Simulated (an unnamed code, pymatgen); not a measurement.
**What cell gives these lines?**

A single-phase powder gives the lines below with Cu Kα (mean) X-rays, λ = 1.54184 Å. It contains Ga, S, O and H. Its calculated density is 3.61 g/cm³.

The pattern is calculated, not measured: kinematic powder X-ray diffraction, neutral independent atoms without anomalous dispersion, Lorentz-polarisation factor of an unpolarised beam without monochromator (pymatgen; no thermal factor). Listed are lines of intensity 0.1 or more between 10° and 55°.

2θ in degrees (relative intensity): 14.861 (100), 21.526 (51), 29.980 (3.0), 31.262 (51), 31.721 (36), 32.030 (13), 33.911 (13), 34.780 (18), 35.480 (22), 41.386 (56), 43.863 (1.5), 44.441 (0.6), 45.137 (19), 45.657 (8.4), 48.497 (2.5), 50.219 (10), 52.766 (38), 54.336 (6.1)

Q: What are the crystal system, the lattice parameters and the possible space groups?

A cell with orthorhombic axes accounts for every line: 1/d² = h²/a² + k²/b² + l²/c². Least squares over the listed lines gives 1/a² = 0.097533, 1/b² = 0.028141 and 1/c² = 0.030539 Å⁻².

| 2θ (°) | 1/d² obs | hkl | 1/d² calc |
| --- | --- | --- | --- |
| 14.861 | 0.02814 | 010 | 0.02814 |
| 21.526 | 0.05868 | 011 | 0.05868 |
| 29.980 | 0.11257 | 020 | 0.11256 |
| 31.262 | 0.12215 | 002 | 0.12216 |
| 31.721 | 0.12567 | 110 | 0.12567 |
| 32.030 | 0.12807 | 101 | 0.12807 |
| 33.911 | 0.14310 | 021 | 0.14310 |
| 34.780 | 0.15030 | 012 | 0.15030 |
| 35.480 | 0.15621 | 111 | 0.15621 |
| 41.386 | 0.21010 | 120 | 0.21010 |
| 43.863 | 0.23472 | 022 | 0.23472 |
| 44.441 | 0.24064 | 121 | 0.24064 |
| 45.137 | 0.24784 | 112 | 0.24783 |
| 45.657 | 0.25327 | 030 | 0.25327 |
| 48.497 | 0.28381 | 031 | 0.28381 |
| 50.219 | 0.30299 | 013 | 0.30299 |
| 52.766 | 0.33225 | 122 | 0.33225 |
| 54.336 | 0.35080 | 130 | 0.35080 |

Cell: a = 3.2020 Å, b = 5.9612 Å, c = 5.7223 Å; volume 109.2 Å³. The axes may be named in another order, which changes the symbols below.

In the true structure no condition holds for general hkl: the lattice is primitive. Further conditions: h0l: h+l=2n (conditions on zones mark glide planes, those on rows screw axes). Absences alone leave P2_1nm, Pmn2_1 and Pmnm; intensities must choose among them.

The cell's mass is ρV/1.6605 = 238 u, which 2 × GaHSO (118.80 u each) matches.

The structure behind the pattern is GaHSO in Pmn2_1 (no. 31):

| site | atom | x | y | z |
| --- | --- | --- | --- | --- |
| 2a | Ga | 1/2 | 0.3665 | 0.4468 |
| 2a | S | 1/2 | 0.3558 | 0.0445 |
| 2a | O | 1/2 | 0.8233 | 0.0147 |
| 2a | H | 1/2 | 0.9879 | 0.9880 |

A made-up structure: cell and coordinates come from a PBEsol relaxation of a made-up starting structure.

Run times and hardware (GaHSO), all on 4 threads of Arm Neoverse V2, shared host:

| program | run | level | atoms | k-mesh | cutoff | wall time |
| --- | --- | --- | --- | --- | --- | --- |
| pymatgen | X-ray powder pattern | – | – | – | – | 1.4 s |
| unnamed code | cell relaxation | PBEsol | 8 | 8×6×5 | 420 eV | 1.9 min |

[A formula made up here can match a known compound.]
